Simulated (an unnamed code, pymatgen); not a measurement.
# What does Sc₂TiSiPb look like in a diffractometer?

Space group I4mm (no. 107), a = 4.3852 Å, c = 12.7087 Å.

```csv
site,atom,x,y,z
2a,Pb,0,0,0.0646
2a,Ti,1/2,1/2,0.0667
4b,Sc,1/2,0,0.2519
2a,Si,0,0,0.3725
```

The structure is made up (other elements in a known structure type) and was relaxed with DFT (r2SCAN) in that symmetry; it need not be stable.

Give the powder pattern for Cu Kα1 X-rays, λ = 1.54056 Å, 2θ from 0° to 65° (lines of intensity 2 or more; no thermal factor).

```csv
2θ (°),d (Å),I,hkl
13.925,6.3543,54.1,002
21.418,4.1453,61.1,101
28.062,3.1772,25.9,004
28.767,3.1008,25.7,110
29.289,3.0468,45.1,103
32.092,2.7867,100.0,112
40.622,2.2191,44.9,114
41.009,2.1990,9.7,105
41.135,2.1926,36.9,200
42.651,2.1181,13.7,006
43.633,2.0727,14.3,202
46.835,1.9382,17.7,211
50.535,1.8046,20.4,204
51.294,1.7797,20.2,213
52.260,1.7490,13.4,116
54.671,1.6774,7.7,107
59.485,1.5527,7.0,215
59.581,1.5504,12.0,220
60.748,1.5234,18.7,206
61.515,1.5062,5.3,222
64.070,1.4522,3.7,301
```

The strongest lines are 112 at 32.09°, 101 at 21.42° and 002 at 13.93°. Calculated with pymatgen: kinematic powder X-ray diffraction, neutral independent atoms without anomalous dispersion, Lorentz-polarisation factor of an unpolarised beam without monochromator.

Intensity goes as |F|² × multiplicity × Lorentz-polarisation factor, with F = Σ f exp(−B s²) × Σ exp 2πi(hx + ky + lz) over the elements, s = sin θ/λ (f in electrons):

| hkl | s (Å⁻¹) | Pb: f·T × phase sum | Ti: f·T × phase sum | Sc: f·T × phase sum | Si: f·T × phase sum | abs F | m | LP | I |
| --- | --- | --- | --- | --- | --- | --- | --- | --- | --- |
| 112 | 0.179 | 71.25 × (1.38+1.45i) | 16.69 × (1.34+1.49i) | 15.75 × (4.00+0.09i) | 10.10 × (-0.06-2.00i) | 213.1 | 8 | 23.4 | 100.0 |
| 202 | 0.241 | 66.22 × (1.38+1.45i) | 14.78 × (1.34+1.49i) | 13.93 × (-4.00-0.09i) | 8.98 × (-0.06-2.00i) | 112.9 | 8 | 11.9 | 14.3 |
| 200 | 0.228 | 67.28 × (2.00) | 15.18 × (2.00) | 14.30 × (4.00) | 9.19 × (2.00) | 240.5 | 4 | 13.6 | 36.9 |

For 112, |F| is 82 % of what all atoms in phase would give; for 202 it is 48 %.

Q: Which lines appear with neutrons of λ = 1.1545 Å between 0° and 50°, and how strong are they (the 25 strongest lines; no thermal factor)?

| 2θ (°) | d (Å) | I | hkl |
| --- | --- | --- | --- |
| 10.424 | 6.3543 | 65.7 | 002 |
| 16.009 | 4.1453 | 38.6 | 101 |
| 20.936 | 3.1772 | 18.4 | 004 |
| 21.458 | 3.1008 | 15.7 | 110 |
| 21.843 | 3.0468 | 40.1 | 103 |
| 23.910 | 2.7867 | 100.0 | 112 |
| 30.155 | 2.2191 | 67.2 | 114 |
| 30.437 | 2.1990 | 6.0 | 105 |
| 30.529 | 2.1926 | 46.1 | 200 |
| 31.630 | 2.1181 | 15.3 | 006 |
| 32.342 | 2.0727 | 29.0 | 202 |
| 34.655 | 1.9382 | 17.5 | 211 |
| 37.311 | 1.8046 | 24.6 | 204 |
| 37.854 | 1.7797 | 28.4 | 213 |
| 38.543 | 1.7490 | 25.9 | 116 |
| 40.257 | 1.6774 | 11.2 | 107 |
| 42.615 | 1.5886 | 5.3 | 008 |
| 43.651 | 1.5527 | 6.3 | 215 |
| 43.718 | 1.5504 | 24.0 | 220 |
| 44.534 | 1.5234 | 33.0 | 206 |
| 45.070 | 1.5062 | 15.9 | 222 |
| 48.194 | 1.4138 | 23.7 | 118 |
| 48.949 | 1.3933 | 15.3 | 224 |
| 49.199 | 1.3867 | 6.8 | 310 |
| 49.386 | 1.3818 | 8.9 | 303 |

The strongest lines are 112 at 23.91°, 114 at 30.16° and 002 at 10.42°. Calculated with pymatgen: kinematic powder neutron diffraction, constant wavelength, bound coherent scattering lengths of natural elements, Lorentz factor 1/(sin² θ cos θ), nuclear scattering alone.

Scattering powers: Pb Z = 82, b = 9.405 fm, Ti Z = 22, b = -3.438 fm, Sc Z = 21, b = 12.29 fm and Si Z = 14, b = 4.1491 fm. Ti scatters neutrons with a negative length.

Measured cost of the runs behind these results (Sc2TiSiPb), all on 4 threads of Arm Neoverse V2, shared host:

| program | run | level | atoms | k-mesh | cutoff | wall time |
| --- | --- | --- | --- | --- | --- | --- |
| pymatgen | X-ray powder pattern | – | – | – | – | 1.2 s |
| pymatgen | neutron powder pattern | – | – | – | – | 1.1 s |
| unnamed code | cell relaxation | r2SCAN | 5 | 8×8×8 | 500 eV | 2.5 min |

[Logs are printed without paths, hosts, clocks, repeated set-up lines and the standing remarks that a program may print on its own settings, such as how far it seeks lower states.]

[A formula made up here can match a known compound.]
